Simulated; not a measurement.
# Gaps and forces of random alloy of the diamond Si-Ge line, x = 0.25 (64 atoms) up the ladder of functionals, part 2 of 3

Wanted: a ladder of functionals for random alloy of the diamond Si-Ge line, x = 0.25 (64 atoms) at one geometry.

Kohn-Sham DFT, PBE, PAW (set soft_2), plane waves.

The cell: 48 Si and 16 Ge. The host structure and its lattice constant were typed by rule, without a check against the phase diagram. Sampling is at Γ alone, for a cell whose shortest periodic width is 11 Å.

So far. Step 3 (Functional HSE06): Forces differ from the reference by 25 meV/Å r.m.s., 6.8 % of their size; the pressure by -1.8 GPa and the gap by +0.62 eV. It took 94 s and 24 cycles; the reference's time can't be set against it, since the two runs asked for unlike analyses.

## (4) Functional r2SCAN (500 eV)

The meta-GGA r2SCAN uses the kinetic energy density as well as the density and its gradient. Besides, the cutoff goes from 420 to 500 eV.

This step: Kohn-Sham DFT, r2SCAN, PAW (set soft_2), plane waves.

Input file input.yaml:

```yaml
crystal:
  lattice:
    - [11.0835, 0.0, 0.0]
    - [0.0, 11.0835, 0.0]
    - [0.0, 0.0, 11.0835]
  atoms:
    [... the 64 atom lines of step 2 ...]
kpoints:
  mp_grid: { grid: [1, 1, 1] }
hamiltonian:
  xc: r2scan
scf:
  occupations: { method: fixed }
output:
  forces: true
  stress: true
  populations: true
  dos:
    method: { smearing: { sigma: 0.08 } }
    de: 0.1
    projected: { site_lists: { Ge: [Ge], Si: [Si] } }
  eigenvalues: true
```

Command:

```sh
> dft run input.yaml --threads 8 --pin off --max-ram 15872MiB --backend cpu --events-out ev --progress --plain --runs-dir out
```

Output:

```text
[...]
Crystal: 64 atoms, lattice volume = 1361.541 Å³
Basis set: ecut = 500 eV, 34505 PW (Γ), exchange–correlation on 324×324×324 points (64 copies of the dense FFT grid, shifted against one another)
Bands: 272, of which v1, the nominal top of the filled ones, is band 208 counted from 1 (207 counted from 0)
Symmetry: 1 space group operations
[...]
k-points: 1
[...]
SCF iter   1: F=—  HF=-99513.093945 eV  |F-HF|=—  |Δ(HF+E_count)|=         —  Δρ=5.70e-3  dr2=4.62e-1  dr2_τ=3.26e-1  ethr=1.77e-3  ⟨swp⟩=5.0  Hψ=921  notcnv=0  defer=58
[...]
SCF iter   7: F=—  HF=-99513.517223 eV  |F-HF|=—  |Δ(HF+E_count)|=   3.33e-7  Δρ=7.31e-6  dr2=6.27e-7  dr2_τ=9.48e-9  ethr=1.14e-9  ⟨swp⟩=2.0  Hψ=422  notcnv=0  defer=58
SCF iter   8: F=-99513.517222 eV  HF=-99513.517222 eV  |F-HF|=3.81e-9  |Δ(HF+E_count)|=   6.17e-7  Δρ=1.64e-6  dr2=3.21e-8  dr2_τ=4.96e-10  ethr=2.40e-11  ⟨swp⟩=22.0  Hψ=1990  notcnv=0
SCF 1 converged in 8 iterations: F = -99513.517222 eV  dr2 = 3.21e-8
[...]
SCF converged after 8 iterations
Free energy (F): -99513.517222 eV
[...]
Internal energy: -99513.517222 eV  (E = F + TS)
E sigma→0 (E₀):  -99513.517222 eV
Fermi energy:    6.526999 eV
[...]
Σ components = -99513.517222   (vs F -99513.517222, Δ=0.00e0)
--- Forces (eV/Å), atoms counted from 1 ---
  atom   1  Si     0.27715923    -0.58164285     0.74604365
  atom   2  Ge    -0.07497466    -0.10666103    -0.25204956
  atom   3  Ge    -0.34862372     0.60065650     0.26181364
  atom   4  Si    -0.21482942     0.02739452    -0.62071498
[...]
atom  64  Si     0.01183661    -0.64737492    -0.35955606
  max |Σ_I F_I| component: 5.08e-6 eV/Å
--- Stress (GPa, compression-positive) ---
       -1.522468      -0.158856       0.052136
       -0.158856      -1.518371       0.011203
        0.052136       0.011203      -1.514921
  P = ⅓ Tr σ = -1.5186 GPa (-15.186 kbar)
--- Band table (eV) ---
[...]
--- Löwdin populations: 64 sites ---
  site symbol       q [e]
     0     Si      3.9041
     1     Ge     14.0432
     2     Ge     14.0493
[...]
63     Si      3.9426
  spilling = 0.005243 (of n_electrons = 416.000000)
```

Elapsed: 16 s, on 8 threads of AMD EPYC 7B13 (Zen 3), shared host; peak memory 3.2 GiB.

Forces differ from the reference by 31 meV/Å r.m.s., 8.4 % of their size; the pressure by -1.8 GPa and the gap by +0.20 eV. It took 16 s and 8 cycles; the reference's time can't be set against it, since the two runs asked for unlike analyses.

## (5) Functional LDA

LDA has no gradient correction and tends to overbind.

This step: Kohn-Sham DFT, LDA, PAW (set soft_2), plane waves.

input.yaml: that of step 4 with these lines changed.

```diff
@@ -10,3 +10,3 @@
 hamiltonian:
-  xc: r2scan
+  xc: lda
 scf:
```

Output:

```text
[...]
Crystal: 64 atoms, lattice volume = 1361.541 Å³
Basis set: ecut = 420 eV, 26745 PW (Γ)
Bands: 272, of which v1, the nominal top of the filled ones, is band 208 counted from 1 (207 counted from 0)
Symmetry: 1 space group operations
[...]
k-points: 1
[...]
SCF iter   1: F=—  HF=-96657.352451 eV  |F-HF|=—  |Δ(HF+E_count)|=         —  Δρ=3.91e-3  dr2=3.09e-1  ethr=1.77e-3  ⟨swp⟩=5.0  Hψ=921  notcnv=0  defer=58
[...]
SCF iter   7: F=—  HF=-96657.236965 eV  |F-HF|=—  |Δ(HF+E_count)|=   6.13e-7  Δρ=3.32e-6  dr2=1.58e-7  ethr=3.80e-10  ⟨swp⟩=2.0  Hψ=422  notcnv=0  defer=58
SCF iter   8: F=-96657.236965 eV  HF=-96657.236965 eV  |F-HF|=3.62e-8  |Δ(HF+E_count)|=   6.10e-8  Δρ=1.30e-6  dr2=2.50e-8  ethr=2.40e-11  ⟨swp⟩=20.0  Hψ=2004  notcnv=0
SCF 1 converged in 8 iterations: F = -96657.236965 eV  dr2 = 2.50e-8
[...]
SCF converged after 8 iterations
Free energy (F): -96657.236965 eV
[...]
Internal energy: -96657.236965 eV  (E = F + TS)
E sigma→0 (E₀):  -96657.236965 eV
Fermi energy:    6.429027 eV
[...]
Σ components = -96657.236965   (vs F -96657.236965, Δ=0.00e0)
--- Forces (eV/Å), atoms counted from 1 ---
  atom   1  Si     0.26336373    -0.53256986     0.69182137
  atom   2  Ge    -0.07612319    -0.10145931    -0.22962422
  atom   3  Ge    -0.31441939     0.55396800     0.23835251
  atom   4  Si    -0.19897917     0.02453047    -0.57780985
[...]
atom  64  Si     0.00576019    -0.58896755    -0.32522276
  max |Σ_I F_I| component: 4.35e-5 eV/Å
--- Stress (GPa, compression-positive) ---
       -3.493682      -0.145192       0.051019
       -0.145192      -3.489957       0.006886
        0.051019       0.006886      -3.482830
  P = ⅓ Tr σ = -3.4888 GPa (-34.888 kbar)
--- Band table (eV) ---
[...]
--- Löwdin populations: 64 sites ---
  site symbol       q [e]
     0     Si      3.9062
     1     Ge     14.0491
     2     Ge     14.0553
[...]
63     Si      3.9455
  spilling = 0.004667 (of n_electrons = 416.000000)
```

The job ended after 6.5 s (8 threads; peak memory 1.4 GiB; 44 s of CPU time).

Forces differ from the reference by 48 meV/Å r.m.s., 13 % of their size; the pressure by -3.8 GPa and the gap by -0.12 eV.

## (6) Functional HSE06, support functions

HSE06 mixes in a quarter of exact exchange at short range, which counters self-interaction, at a higher cost. Besides, the basis becomes support functions.

This step: Kohn-Sham DFT, HSE06, PAW (set soft_2), localised support functions (medium).

input.yaml, the sections that differ from step 5:

```yaml
hamiltonian:
  xc: hse06
scf:
  occupations: { method: fixed }
  eigensolver: { kind: { support_functions: { accuracy: medium } } }
  max_iter: 150
output:
  forces: true
  stress: true
  populations: true
  dos:
    method: { smearing: { sigma: 0.08 } }
    de: 0.1
    projected: { site_lists: { Ge: [Ge], Si: [Si] } }
# crystal, kpoints: as in step 5
```

Output:

```text
Warning: scf.eigensolver.kind.support_functions: disabling space-group detection — the functions' gradient is summed over unrotated k-points, so no spatial operation reduces the k-mesh or symmetrises the density; time reversal is kept, so that k and −k are solved as one point where they differ and the mesh holds both, and exact exchange and, on two spinor components, a DFT+U term hold to it where the run has them: [...]
settings of this run that can trade accuracy for cost: scf.eigensolver.kind.support_functions [...]
[...]
Crystal: 64 atoms, lattice volume = 1361.541 Å³
Basis set: ecut = 420 eV, 26745 PW (Γ), exchange–correlation on 150×150×150 points (8 copies of the dense FFT grid, shifted against one another)
Bands: 250, of which v1, the nominal top of the filled ones, is band 208 counted from 1 (207 counted from 0)
Symmetry: 1 space group operations
k-points: 1
[...]
Frozen-core exchange: fock
the exchange is summed on every point of a grid of 54 × 54 × 54, since by a count of pairs a coarse grid of it takes 2.03 times the work, which unasked may be 1.00. A run that takes a coarse grid, as one with more room, another radius or other atoms can, [...]
SCF iter   1: F=—  HF=-99263.759809 eV  |F-HF|=—  |Δ(HF+E_count)|=         —  Δρ=4.26e-2  dr2=2.27e1  ethr=1.00e-1
[...]
SCF iter  10: F=—  HF=-99267.861738 eV  |F-HF|=—  |Δ(HF+E_count)|=   4.75e-4  Δρ=5.77e-6  dr2=7.35e-7  ethr=2.29e-9  κ⁻¹=1.6e-7(r=8)
SCF iter  11: F=-99267.862117 eV  HF=-99267.862118 eV  |F-HF|=4.37e-7  |Δ(HF+E_count)|=   3.80e-4  Δρ=3.21e-6  dr2=9.29e-8  ethr=1.77e-10
No other occupation of the levels around the gap (1.235 eV) was tried. Of the excitations found among 13 occupied and 13 unoccupied levels over 3.21 eV the one that comes closest to being self-consistent, from an occupied level near Si atom 24 (100 % of it band 207) into an unoccupied one near Si atom 53 (100 % of it band 208), [...]
SCF 1 converged in 11 iterations: F = -99267.865466 eV  dr2 = 9.29e-8
[...]
output.dos: on the support functions the solved levels are converged up to 2.986 eV from the Fermi level, so that the curves end at 2.517 eV, below the run's highest bands: a larger scf.n_extra_bands or scf.max_iter (beside forces or a stress its default or more) can extend them
SCF converged after 11 iterations
[...]
Free energy (F): -99267.865466 eV
Frozen-core exchange: fock
[...]
Internal energy: -99267.865466 eV  (E = F + TS)
E sigma→0 (E₀):  -99267.865466 eV
Fermi energy:    6.270991 eV
[...]
Σ components = -99267.865466   (vs F -99267.865466, Δ=0.00e0)
--- Forces (eV/Å), atoms counted from 1 ---
  atom   1  Si     0.29149188    -0.62343446     0.77602234
  atom   2  Ge    -0.07426689    -0.12544044    -0.26947086
  atom   3  Ge    -0.36903351     0.62672919     0.27113152
  atom   4  Si    -0.24008454     0.04948993    -0.62328001
[...]
atom  64  Si     0.02551883    -0.68036450    -0.38060456
  max |Σ_I F_I| component: 6.89e-4 eV/Å
--- Stress (GPa, compression-positive) ---
       -1.531757      -0.170758       0.052648
       -0.170758      -1.527893       0.010940
        0.052648       0.010940      -1.526255
  P = ⅓ Tr σ = -1.5286 GPa (-15.286 kbar)
--- Band table (eV) ---
[...]
guard bands above this table: 23 of the run's 250 bands (output.publish_guard_bands: true publishes all)
--- Löwdin populations: 64 sites ---
  site symbol       q [e]
     0     Si      3.9196
     1     Ge     14.0234
     2     Ge     14.0298
[...]
63     Si      3.9497
  spilling = 0.005170 (of n_electrons = 416.000000)
[...]
```

It took 6.3 min on 8 threads; peak memory 9.9 GiB.

The program notes that the band table was not solved further than the SCF left it and it switched symmetry off.

Keys that differ from the reference: hamiltonian.xc = "hse06", support_functions.accuracy = "medium" and scf.max_iter = 150.

Forces differ from the reference by 24 meV/Å r.m.s., 6.7 % of their size; the pressure by -1.8 GPa and the gap by +0.62 eV. It took 6.3 min and 11 cycles; the reference's time can't be set against it, since the two runs asked for unlike analyses. The two runs also began from different starting densities, which bears on cycles and time. Against plane waves with the same functional the forces differ by 0.29 meV/Å r.m.s.

## (7) Functional PBE0

PBE0 mixes in a quarter of exact exchange at all ranges.

This step: Kohn-Sham DFT, PBE0, PAW (set soft_2), plane waves.

input.yaml, the sections that differ from step 6:

```yaml
hamiltonian:
  xc: pbe0
scf:
  occupations: { method: fixed }
output:
  forces: true
  stress: true
  populations: true
  dos:
    method: { smearing: { sigma: 0.08 } }
    de: 0.1
    projected: { site_lists: { Ge: [Ge], Si: [Si] } }
  eigenvalues: true
# crystal, kpoints: as in step 6
```

Output:

```text
[...]
Crystal: 64 atoms, lattice volume = 1361.541 Å³
Basis set: ecut = 420 eV, 26745 PW (Γ), exchange–correlation on 150×150×150 points (8 copies of the dense FFT grid, shifted against one another)
Bands: 272, of which v1, the nominal top of the filled ones, is band 208 counted from 1 (207 counted from 0)
Symmetry: 1 space group operations
[...]
k-points: 1
[...]
SCF iter   1: F=—  HF=-99229.803410 eV  |F-HF|=—  |Δ(HF+E_count)|=         —  Δρ=1.63e-3  dr2=7.94e-2  ethr=1.77e-3  ⟨swp⟩=18.0  Hψ=1495  notcnv=0
[...]
SCF iter   8: F=-99229.820181 eV  HF=-99229.820179 eV  |F-HF|=1.86e-6  |Δ(HF+E_count)|=   4.71e-6  Δρ=1.57e-5  dr2=4.18e-6  ethr=1.03e-8  ⟨swp⟩=3.0  Hψ=660  notcnv=0
SCF 1 stopped early in 8 iterations: F = -99229.820181 eV  dr2 = 4.18e-6
[...]
Frozen-core exchange: fock
SCF iter   1: F=—  HF=-99276.139676 eV  |F-HF|=—  |Δ(HF+E_count)|=         —  Δρ=6.44e-3  dr2=2.50e-1  ethr=1.01e-8  ⟨swp⟩=11.0  Hψ=2122  notcnv=0
[...]
SCF iter   8: F=—  HF=-99276.186304 eV  |F-HF|=—  |Δ(HF+E_count)|=   3.95e-4  Δρ=7.88e-5  dr2=1.94e-4  ethr=1.01e-8  ⟨swp⟩=5.0  Hψ=1007  notcnv=0
SCF iter   9: F=-99276.186252 eV  HF=-99276.186269 eV  |F-HF|=1.65e-5  |Δ(HF+E_count)|=   3.51e-5  Δρ=2.59e-5  dr2=6.36e-5  ethr=1.01e-8  ⟨swp⟩=4.0  Hψ=753  notcnv=0
SCF 2 stopped early in 9 iterations: F = -99276.186252 eV  dr2 = 6.36e-5
[...]
hybrid outer 1: dexx = +2.553e-1 eV, tail = 4.42e-4 eV
Frozen-core exchange: fock
SCF iter   1: F=—  HF=-99276.187989 eV  |F-HF|=—  |Δ(HF+E_count)|=         —  Δρ=4.94e-5  dr2=3.05e-5  ethr=5.31e-7  ⟨swp⟩=3.0  Hψ=637  notcnv=0
[...]
SCF iter   6: F=—  HF=-99276.188010 eV  |F-HF|=—  |Δ(HF+E_count)|=   3.45e-8  Δρ=5.14e-7  dr2=2.44e-8  ethr=1.39e-11  ⟨swp⟩=3.0  Hψ=730  notcnv=0
SCF iter   7: F=-99276.188010 eV  HF=-99276.188010 eV  |F-HF|=8.57e-9  |Δ(HF+E_count)|=   9.66e-8  Δρ=5.35e-7  dr2=1.31e-8  ethr=2.02e-12 (applied; sched 1.00e-12)  ⟨swp⟩=10.0  Hψ=1013  notcnv=0
SCF 3 converged in 7 iterations: F = -99276.188010 eV  dr2 = 1.31e-8
[...]
Frozen-core exchange: fock
SCF iter   1: F=—  HF=-99276.188011 eV  |F-HF|=—  |Δ(HF+E_count)|=         —  Δρ=8.66e-7  dr2=2.65e-8  ethr=1.38e-10  ⟨swp⟩=10.0  Hψ=762  notcnv=0
[...]
SCF iter   2: F=-99276.188011 eV  HF=-99276.188011 eV  |F-HF|=5.65e-9  |Δ(HF+E_count)|=   3.46e-9  Δρ=2.18e-7  dr2=7.06e-9  ethr=4.86e-12  ⟨swp⟩=4.0  Hψ=869  notcnv=0
SCF 4 converged in 2 iterations: F = -99276.188011 eV  dr2 = 7.06e-9
[...]
Free energy (F): -99276.188011 eV
Frozen-core exchange: fock
[...]
Internal energy: -99276.188011 eV  (E = F + TS)
E sigma→0 (E₀):  -99276.188011 eV
Fermi energy:    5.922481 eV
[...]
Σ components = -99276.188011   (vs F -99276.188011, Δ=1.46e-11)
--- Forces (eV/Å), atoms counted from 1 ---
  atom   1  Si     0.29249455    -0.62192739     0.78022136
  atom   2  Ge    -0.07715815    -0.12325839    -0.26884620
  atom   3  Ge    -0.36911303     0.62774964     0.27052488
  atom   4  Si    -0.23860206     0.04739038    -0.62900219
[...]
atom  64  Si     0.02324051    -0.68219874    -0.38067182
  max |Σ_I F_I| component: 7.61e-5 eV/Å
--- Stress (GPa, compression-positive) ---
       -1.732022      -0.171704       0.052488
       -0.171704      -1.728102       0.011599
        0.052488       0.011599      -1.726753
  P = ⅓ Tr σ = -1.7290 GPa (-17.290 kbar)
--- Band table (eV) ---
[...]
--- Löwdin populations: 64 sites ---
  site symbol       q [e]
     0     Si      3.9197
     1     Ge     14.0232
     2     Ge     14.0298
[...]
63     Si      3.9498
  spilling = 0.005165 (of n_electrons = 416.000000)
```

It took 1.7 min on 8 threads; peak memory 3.4 GiB; 13 min of CPU time.

Forces differ from the reference by 27 meV/Å r.m.s., 7.3 % of their size; the pressure by -2.0 GPa and the gap by +1.3 eV. It took 1.7 min and 26 cycles; the reference's time can't be set against it, since the two runs asked for unlike analyses.

## (8) Functional PBEsol

PBEsol restores the gradient expansion of exchange for slowly varying densities and usually gives shorter bonds in solids than PBE.

This step: Kohn-Sham DFT, PBEsol, PAW (set soft_2), plane waves.

input.yaml: that of step 7 with these lines changed.

```diff
@@ -10,3 +10,3 @@
 hamiltonian:
-  xc: pbe0
+  xc: pbesol
 scf:
```

Output:

```text
[...]
Crystal: 64 atoms, lattice volume = 1361.541 Å³
Basis set: ecut = 420 eV, 26745 PW (Γ), exchange–correlation on 150×150×150 points (8 copies of the dense FFT grid, shifted against one another)
Bands: 272, of which v1, the nominal top of the filled ones, is band 208 counted from 1 (207 counted from 0)
Symmetry: 1 space group operations
[...]
k-points: 1
[...]
SCF iter   1: F=—  HF=-97878.655261 eV  |F-HF|=—  |Δ(HF+E_count)|=         —  Δρ=1.38e-3  dr2=9.41e-2  ethr=1.77e-3  ⟨swp⟩=5.0  Hψ=921  notcnv=0  defer=58
[...]
SCF iter   6: F=—  HF=-97878.627777 eV  |F-HF|=—  |Δ(HF+E_count)|=   7.75e-4  Δρ=6.21e-6  dr2=7.01e-7  ethr=2.77e-9  ⟨swp⟩=2.0  Hψ=422  notcnv=0  defer=58
SCF iter   7: F=-97878.627777 eV  HF=-97878.627778 eV  |F-HF|=7.52e-8  |Δ(HF+E_count)|=   3.31e-7  Δρ=1.93e-6  dr2=6.71e-8  ethr=2.40e-11  ⟨swp⟩=21.0  Hψ=1920  notcnv=0
SCF 1 converged in 7 iterations: F = -97878.627777 eV  dr2 = 6.71e-8
[...]
SCF converged after 7 iterations
Free energy (F): -97878.627777 eV
[...]
Internal energy: -97878.627777 eV  (E = F + TS)
E sigma→0 (E₀):  -97878.627777 eV
Fermi energy:    6.571558 eV
[...]
Σ components = -97878.627777   (vs F -97878.627777, Δ=0.00e0)
--- Forces (eV/Å), atoms counted from 1 ---
  atom   1  Si     0.26966856    -0.57195463     0.71308563
  atom   2  Ge    -0.06231201    -0.12704721    -0.24894885
  atom   3  Ge    -0.33612250     0.58205641     0.24782830
  atom   4  Si    -0.22329220     0.04142360    -0.57841129
[...]
atom  64  Si     0.02363223    -0.61805837    -0.34383915
  max |Σ_I F_I| component: 1.02e-5 eV/Å
--- Stress (GPa, compression-positive) ---
       -1.802447      -0.159848       0.052702
       -0.159848      -1.798087       0.009311
        0.052702       0.009311      -1.792476
  P = ⅓ Tr σ = -1.7977 GPa (-17.977 kbar)
--- Band table (eV) ---
[...]
--- Löwdin populations: 64 sites ---
  site symbol       q [e]
     0     Si      3.9120
     1     Ge     14.0403
     2     Ge     14.0461
[...]
63     Si      3.9484
  spilling = 0.004653 (of n_electrons = 416.000000)
```

Elapsed: 6.4 s, on 8 threads; peak memory 1.5 GiB.

Forces differ from the reference by 30 meV/Å r.m.s., 8.3 % of their size; the pressure by -2.1 GPa and the gap by -0.11 eV.

(Part 2 of 3 ends here.)

[Logs are printed without paths, hosts, clocks, repeated set-up lines and the standing remarks that a program may print on its own settings, such as how far it seeks lower states.]

[Hosts, paths, dates, database ids (printed as entryN), source tags and the programs' standing remarks are cut or masked in the printed files.]
